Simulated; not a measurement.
## Pulling apart: 1-atom Pd bridge, between Pd (111) faces with pyramids

Wanted: the geometry, energy and conductance at each step of a pull.

Main program and level: unnamed code; DFT PBE, plane waves, PAW; relaxation of a junction, electrodes held but for their tips, in the first sound run; inputs show where later runs differ.

### Step 1. The starting structure

The cell holds 63 atoms: 63 Pd. Cell: a = 8.358 Å, b = 8.358 Å, c = 25.169 Å, α = 90.0°, β = 90.0°, γ = 60.0°. Electrodes: Pd (111) 3x3 face with a four-atom pyramid; the apex atoms were set 5.015 Å apart. Regions: lower lead, 31 atoms (31 Pd); bridge, 1 atom (1 Pd); upper lead, 31 atoms (31 Pd). The structure is stacked along c, and the current runs across the ab planes.

### Step 2. Relaxation of the scattering region, displacement 0 Å

The bridge and the electrodes' tips relax, while 54 atoms stay at the lead's spacing, so that the ends still repeat as a lead.

input.yaml

```yaml
crystal:
  lattice:
    - [8.3580021536, 0.0, 0.0]
    - [4.1790010768, 7.2382421899, 0.0]
    - [0.0, 0.0, 25.1691754292]
  atoms:
    - { symbol: Pd, position: [0.722222222, 0.722222222, 0.0] }
    - { symbol: Pd, position: [0.722222222, 0.055555556, 0.0] }
    - { symbol: Pd, position: [0.722222222, 0.388888889, 0.0] }
    - { symbol: Pd, position: [0.055555556, 0.722222222, 0.0] }
    - { symbol: Pd, position: [0.055555556, 0.055555556, 0.0] }
    - { symbol: Pd, position: [0.055555556, 0.388888889, 0.0] }
    - { symbol: Pd, position: [0.388888889, 0.722222222, 0.0] }
    - { symbol: Pd, position: [0.388888889, 0.055555556, 0.0] }
    - { symbol: Pd, position: [0.388888889, 0.388888889, 0.0] }
    - { symbol: Pd, position: [0.833333333, 0.833333333, 0.090378807] }
    - { symbol: Pd, position: [0.833333333, 0.166666667, 0.090378807] }
    - { symbol: Pd, position: [0.833333333, 0.5, 0.090378807] }
    - { symbol: Pd, position: [0.166666667, 0.833333333, 0.090378807] }
    - { symbol: Pd, position: [0.166666667, 0.166666667, 0.090378807] }
    - { symbol: Pd, position: [0.166666667, 0.5, 0.090378807] }
    - { symbol: Pd, position: [0.5, 0.833333333, 0.090378807] }
    - { symbol: Pd, position: [0.5, 0.166666667, 0.090378807] }
    - { symbol: Pd, position: [0.5, 0.5, 0.090378807] }
    - { symbol: Pd, position: [0.944444444, 0.944444444, 0.180757615] }
    - { symbol: Pd, position: [0.944444444, 0.277777778, 0.180757615] }
    - { symbol: Pd, position: [0.944444444, 0.611111111, 0.180757615] }
    - { symbol: Pd, position: [0.277777778, 0.944444444, 0.180757615] }
    - { symbol: Pd, position: [0.277777778, 0.277777778, 0.180757615] }
    - { symbol: Pd, position: [0.277777778, 0.611111111, 0.180757615] }
    - { symbol: Pd, position: [0.611111111, 0.944444444, 0.180757615] }
    - { symbol: Pd, position: [0.611111111, 0.277777778, 0.180757615] }
    - { symbol: Pd, position: [0.611111111, 0.611111111, 0.180757615] }
    - { symbol: Pd, position: [0.388888889, 0.388888889, 0.271136422] }
    - { symbol: Pd, position: [0.722222222, 0.388888889, 0.271136422] }
    - { symbol: Pd, position: [0.388888889, 0.722222222, 0.271136422] }
    - { symbol: Pd, position: [0.5, 0.5, 0.355188713] }
    - { symbol: Pd, position: [0.511964582, 0.5, 0.454810596] }
    - { symbol: Pd, position: [0.5, 0.5, 0.554432479] }
    - { symbol: Pd, position: [0.611111111, 0.611111111, 0.63848477] }
    - { symbol: Pd, position: [0.277777778, 0.611111111, 0.63848477] }
    - { symbol: Pd, position: [0.611111111, 0.277777778, 0.63848477] }
    - { symbol: Pd, position: [0.388888889, 0.388888889, 0.728863578] }
    - { symbol: Pd, position: [0.388888889, 0.722222222, 0.728863578] }
    - { symbol: Pd, position: [0.388888889, 0.055555556, 0.728863578] }
    - { symbol: Pd, position: [0.722222222, 0.388888889, 0.728863578] }
    - { symbol: Pd, position: [0.722222222, 0.722222222, 0.728863578] }
    - { symbol: Pd, position: [0.722222222, 0.055555556, 0.728863578] }
    - { symbol: Pd, position: [0.055555556, 0.388888889, 0.728863578] }
    - { symbol: Pd, position: [0.055555556, 0.722222222, 0.728863578] }
    - { symbol: Pd, position: [0.055555556, 0.055555556, 0.728863578] }
    - { symbol: Pd, position: [0.5, 0.5, 0.819242385] }
    - { symbol: Pd, position: [0.5, 0.833333333, 0.819242385] }
    - { symbol: Pd, position: [0.5, 0.166666667, 0.819242385] }
    - { symbol: Pd, position: [0.833333333, 0.5, 0.819242385] }
    - { symbol: Pd, position: [0.833333333, 0.833333333, 0.819242385] }
    - { symbol: Pd, position: [0.833333333, 0.166666667, 0.819242385] }
    - { symbol: Pd, position: [0.166666667, 0.5, 0.819242385] }
    - { symbol: Pd, position: [0.166666667, 0.833333333, 0.819242385] }
    - { symbol: Pd, position: [0.166666667, 0.166666667, 0.819242385] }
    - { symbol: Pd, position: [0.611111111, 0.611111111, 0.909621193] }
    - { symbol: Pd, position: [0.611111111, 0.944444444, 0.909621193] }
    - { symbol: Pd, position: [0.611111111, 0.277777778, 0.909621193] }
    - { symbol: Pd, position: [0.944444444, 0.611111111, 0.909621193] }
    - { symbol: Pd, position: [0.944444444, 0.944444444, 0.909621193] }
    - { symbol: Pd, position: [0.944444444, 0.277777778, 0.909621193] }
    - { symbol: Pd, position: [0.277777778, 0.611111111, 0.909621193] }
    - { symbol: Pd, position: [0.277777778, 0.944444444, 0.909621193] }
    - { symbol: Pd, position: [0.277777778, 0.277777778, 0.909621193] }
kpoints:
  mp_grid: { grid: [2, 2, 1] }
scf:
  occupations: { method: fermi_dirac, width: 0.1 }
hamiltonian:
  xc: pbe
relax:
  constraints:
    - { sites: [0, 1, 2, 3, 4, 5, 6, 7, 8, 9, 10, 11, 12, 13, 14, 15, 16, 17, 18, 19, 20, 21, 22, 23, 24, 25, 26, 36, 37, 38, 39, 40, 41, 42, 43, 44, 45, 46, 47, 48, 49, 50, 51, 52, 53, 54, 55, 56, 57, 58, 59, 60, 61, 62] }
  f_tol: 0.05
  max_steps: 45
```

The run is started by

```console
$ dft run input.yaml --threads 16 --pin off --max-ram 61440MiB --backend cuda --events-out ev --progress --plain --runs-dir out --max-vram 78GiB
```

Numbers of over 12 decimals in the logs are rounded to 6 here.

Log:

```text
Engine: dft, aarch64-unknown-linux-gnu
Pseudopotentials: kind: paw
Pseudopotential: Pd, paw, valence charge 18, recommended cutoff 420 eV (normal), Pd.paw
Functional definition: PBE
  parameter kappa = 0.804
  parameter beta = 0.066725
  exchange = pbe_x(kappa = kappa, mu = beta*pi^2/3)
  correlation = pbe_c(beta = beta)
[...]
Crystal: 63 atoms, lattice volume = 1522.666 Å³
Basis set: ecut = 420 eV, 29629 PW (Γ), exchange–correlation on 120×120×360 points (8 copies of the dense FFT grid, shifted against one another)
Bands: 681, of which v1, the nominal top of the filled ones, is band 567 counted from 1 (566 counted from 0)
Symmetry: 2 space group operations
Space group: C2 (ITA 5), of the structure as read, at distance tolerance 1.2e-4 Å
k-points: 3 of 4
Non-local potential: Pd, projectors of the file, l = 0: 2, l = 1: 2, l = 2: 2, l = 3: 1
PAW form: soft (Blöchl's): semilocal exchange-correlation on the pseudo side does not see the compensation charge
PAW one-centre angular grid: Pd, 590 points (default); XC on 64 Gauss nodes
Initial density: superposition of atomic densities (neutral atoms: chi_scale 0, normalization atom), corrected by the library's trained network
Initial wavefunctions: pseudopotential atomic-orbital guess
[...]
Functional: x = pbe(κ = 0.804, μ = 0.219515), c = pbe(β = 0.066725)
SCF iter   1: F=—  HF=-439273.688685 eV  |F-HF|=—  |Δ(HF+E_count)|=         —  Δρ=1.98e-2  dr2=1.03e2  ethr=1.77e-3  ⟨swp⟩=6.0  Hψ=6887  notcnv=0  defer=172
preconditioner: auto → LDOS  [metal: Δε(μ)=0.007 eV  Ē_g=6.963 eV  σ=0.100 eV  W_gap=0.02  n_scr=434 (ndim 8)  ℏωp=23.9 eV  f_vac=0.321  D(μ)=131.89/eV (n_scr^D=1554)  β→1.0]
SCF iter   2: F=—  HF=-439272.990256 eV  |F-HF|=—  |Δ(HF+E_count)|=   6.98e-1  Δρ=9.20e-3  dr2=5.28e0  ethr=1.77e-3  ⟨swp⟩=2.0  Hψ=2397  notcnv=0  defer=203
[...]
SCF iter   9: F=-439273.009047 eV  HF=-439273.009052 eV  |F-HF|=4.95e-6  |Δ(HF+E_count)|=   2.08e-6  Δρ=1.40e-5  dr2=5.99e-6  ethr=5.51e-9  ⟨swp⟩=3.3  Hψ=4735  notcnv=0
SCF 1 converged in 9 iterations: F = -439273.009047 eV  dr2 = 5.99e-6
  greatest PAW one-centre occupation: 0.999 electrons in one spin orbital (limit 2), on the Pd atom at site 31 (counted from 0), in its partial waves of l = 0
relax step   1: F+E_penalty+E_count = -439273.00904721 eV  Δ(F+E_penalty+E_count) = +0.000e0 eV  max|allowed force component| = 5.051e-1 eV/Å  Δτ_max = 0.0000 Å  (9 SCF iters, dr2 threshold 6.25e-5 eV, accepted)
[...]
iter 1 solved again at ethr=1.86e-3 eV; its pass at ethr=3.10e-3 eV (dr2=2.11e1 eV) is discarded
SCF iter   1: F=—  HF=-439273.472317 eV  |F-HF|=—  |Δ(HF+E_count)|=         —  Δρ=1.58e-2  dr2=1.87e1  ethr=1.86e-3  ⟨swp⟩=1.0  Hψ=6434  notcnv=0  defer=215
preconditioner: auto → LDOS  [metal: Δε(μ)=0.000 eV  Ē_g=7.166 eV  σ=0.100 eV  W_gap=0.00  n_scr=434 (ndim 8)  ℏωp=23.9 eV  f_vac=0.326  D(μ)=139.72/eV (n_scr^D=1784)  β→1.0]
SCF iter   2: F=—  HF=-439273.196422 eV  |F-HF|=—  |Δ(HF+E_count)|=   2.76e-1  Δρ=5.31e-3  dr2=1.25e0  ethr=1.65e-3  ⟨swp⟩=2.0  Hψ=1890  notcnv=0  defer=215
[...]
SCF iter  11: F=-439273.128477 eV  HF=-439273.128481 eV  |F-HF|=3.54e-6  |Δ(HF+E_count)|=   1.77e-6  Δρ=8.92e-6  dr2=3.72e-6  ethr=1.41e-9  ⟨swp⟩=3.3  Hψ=4762  notcnv=0
SCF 2 converged in 11 iterations: F = -439273.128477 eV  dr2 = 3.72e-6
  greatest PAW one-centre occupation: 1.000 electrons in one spin orbital (limit 2), on the Pd atom at site 31 (counted from 0), in its partial waves of l = 0
relax step   2: F+E_penalty+E_count = -439273.12847731 eV  Δ(F+E_penalty+E_count) = -1.194e-1 eV  max|allowed force component| = 3.486e-1 eV/Å  Δτ_max = 0.1460 Å  (11 SCF iters, dr2 threshold 1.59e-5 eV, accepted)
[...]
SCF iter   1: F=—  HF=-439273.211235 eV  |F-HF|=—  |Δ(HF+E_count)|=         —  Δρ=3.81e-3  dr2=1.05e0  ethr=1.55e-3  ⟨swp⟩=4.3  Hψ=3340  notcnv=0  defer=215
[...]
SCF iter   9: F=-439273.196120 eV  HF=-439273.196123 eV  |F-HF|=2.88e-6  |Δ(HF+E_count)|=   6.13e-7  Δρ=1.19e-5  dr2=5.34e-6  ethr=6.70e-10  ⟨swp⟩=3.0  Hψ=6274  notcnv=0
SCF 3 converged in 9 iterations: F = -439273.196120 eV  dr2 = 5.34e-6
relax step   3: F+E_penalty+E_count = -439273.19612028 eV  Δ(F+E_penalty+E_count) = -6.764e-2 eV  max|allowed force component| = 8.642e-2 eV/Å  Δτ_max = 0.0473 Å  (9 SCF iters, dr2 threshold 7.59e-6 eV, accepted)
[...]
SCF 4 converged in 9 iterations: F = -439273.197703 eV  dr2 = 5.44e-8
relax step   4: F+E_penalty+E_count = -439273.19770332 eV  Δ(F+E_penalty+E_count) = -1.583e-3 eV  max|allowed force component| = 2.669e-2 eV/Å  Δτ_max = 0.0064 Å  (9 SCF iters, accepted)
SCF converged after 9 iterations
[...]
- { symbol: Pd, position: [0.055556, 0.055556, -2.1428570624275927e-10] }
    - { symbol: Pd, position: [0.055556, 0.388889, -2.1428570624275927e-10] }
    - { symbol: Pd, position: [0.388888889, 0.722222222, -2.1428570624275927e-10] }
    - { symbol: Pd, position: [0.388889, 0.055556, -2.1428570624275927e-10] }
    - { symbol: Pd, position: [0.388889, 0.388889, -2.1428570624275927e-10] }
    - { symbol: Pd, position: [0.8333333335, 0.833333, 0.090379] }
    - { symbol: Pd, position: [0.833333333, 0.166667, 0.090379] }
    - { symbol: Pd, position: [0.833333, 0.500000, 0.090379] }
    - { symbol: Pd, position: [0.166666667, 0.833333, 0.090379] }
    - { symbol: Pd, position: [0.166667, 0.166667, 0.090379] }
    - { symbol: Pd, position: [0.166667, 0.500000, 0.090379] }
    - { symbol: Pd, position: [0.5, 0.833333, 0.090379] }
    - { symbol: Pd, position: [0.500000, 0.166667, 0.090379] }
    - { symbol: Pd, position: [0.5, 0.500000, 0.090379] }
    - { symbol: Pd, position: [0.944444, 0.944444, 0.180758] }
    - { symbol: Pd, position: [0.944444, 0.277777778, 0.180758] }
    - { symbol: Pd, position: [0.9444444445, 0.611111, 0.180758] }
    - { symbol: Pd, position: [0.277778, 0.944444, 0.180758] }
    - { symbol: Pd, position: [0.277778, 0.277777778, 0.180758] }
    - { symbol: Pd, position: [0.277777778, 0.611111, 0.180758] }
    - { symbol: Pd, position: [0.6111111115, 0.944444, 0.180758] }
    - { symbol: Pd, position: [0.611111111, 0.277777778, 0.180758] }
    - { symbol: Pd, position: [0.611111111, 0.611111, 0.180758] }
    - { symbol: Pd, position: [0.390199, 0.390022, 0.267333] }
    - { symbol: Pd, position: [0.719708, 0.390207, 0.267429] }
    - { symbol: Pd, position: [0.390276, 0.719745, 0.267377] }
    - { symbol: Pd, position: [0.499612, 0.500048, 0.351443] }
    - { symbol: Pd, position: [0.513514, 0.500000, 0.454811] }
    - { symbol: Pd, position: [0.499660, 0.499952, 0.558178] }
    - { symbol: Pd, position: [0.609915, 0.609793, 0.642192] }
    - { symbol: Pd, position: [0.280222, 0.609978, 0.642288] }
    - { symbol: Pd, position: [0.610021, 0.280255, 0.642244] }
    - { symbol: Pd, position: [0.388889, 0.388889, 0.728864] }
    - { symbol: Pd, position: [0.388888889, 0.722222222, 0.728864] }
    - { symbol: Pd, position: [0.388889, 0.055556, 0.728864] }
    - { symbol: Pd, position: [0.722222222, 0.388889, 0.728864] }
    - { symbol: Pd, position: [0.722222, 0.722222222, 0.728864] }
    - { symbol: Pd, position: [0.722222, 0.055556, 0.728864] }
    - { symbol: Pd, position: [0.055556, 0.388889, 0.728864] }
    - { symbol: Pd, position: [0.055556, 0.722222222, 0.728864] }
[...]
- { symbol: Pd, position: [0.166667, 0.500000, 0.819242] }
    - { symbol: Pd, position: [0.166666667, 0.833333, 0.819242] }
    - { symbol: Pd, position: [0.166667, 0.166667, 0.819242] }
    - { symbol: Pd, position: [0.611111111, 0.611111, 0.909621] }
    - { symbol: Pd, position: [0.6111111115, 0.944444, 0.909621] }
    - { symbol: Pd, position: [0.611111111, 0.277777778, 0.909621] }
    - { symbol: Pd, position: [0.9444444445, 0.611111, 0.909621] }
    - { symbol: Pd, position: [0.944444, 0.944444, 0.909621] }
    - { symbol: Pd, position: [0.944444, 0.277777778, 0.909621] }
    - { symbol: Pd, position: [0.277777778, 0.611111, 0.909621] }
    - { symbol: Pd, position: [0.277778, 0.944444, 0.909621] }
    - { symbol: Pd, position: [0.277778, 0.277777778, 0.909621] }
```

Run time: 5 s. Hardware: 1 × NVIDIA GB200 with 16 threads of Arm Neoverse V2, shared host; peak memory 1.6 GiB; 11 s of CPU time.

Step by step:

```csv
step,energy less that of the first step (eV),largest force component (eV/Å)
1,0.0000,0.5051
2,-0.1194,0.3486
3,-0.1871,0.0864
4,-0.1887,0.0267
```

The run keeps the 2 symmetry operations that it works with, so distortions that break them were not tested.

The atoms that moved most (Å):

```csv
atom,dx,dy,dz,length
Pd35,0.016,-0.008,0.096,0.097
Pd28,0.016,0.008,-0.096,0.097
Pd36,0.001,0.018,0.095,0.096
Pd30,0.001,-0.018,-0.095,0.096
Pd34,-0.016,-0.010,0.093,0.095
Pd29,-0.016,0.010,-0.093,0.095
Pd33,-0.003,0.000,0.094,0.094
Pd31,-0.003,0.000,-0.094,0.094
```

This step gave:

```yaml
energy_at_zero_smearing: -439271.0076 eV
```

The largest force component on a free atom ends at 0.027 eV/Å, under the limit of 0.05. The apex atoms end 5.20 Å apart, and their nearest bridge atoms lie at 2.60 Å (Pd–Pd) and 2.60 Å (Pd–Pd).

(Part 1 of 6 ends here.)

[Logs are printed without paths, hosts, clocks, repeated set-up lines and the standing remarks that a program may print on its own settings, such as how far it seeks lower states.]

[Hosts, paths, dates, database ids (printed as entryN), source tags and the programs' standing remarks are cut or masked in the printed files.]
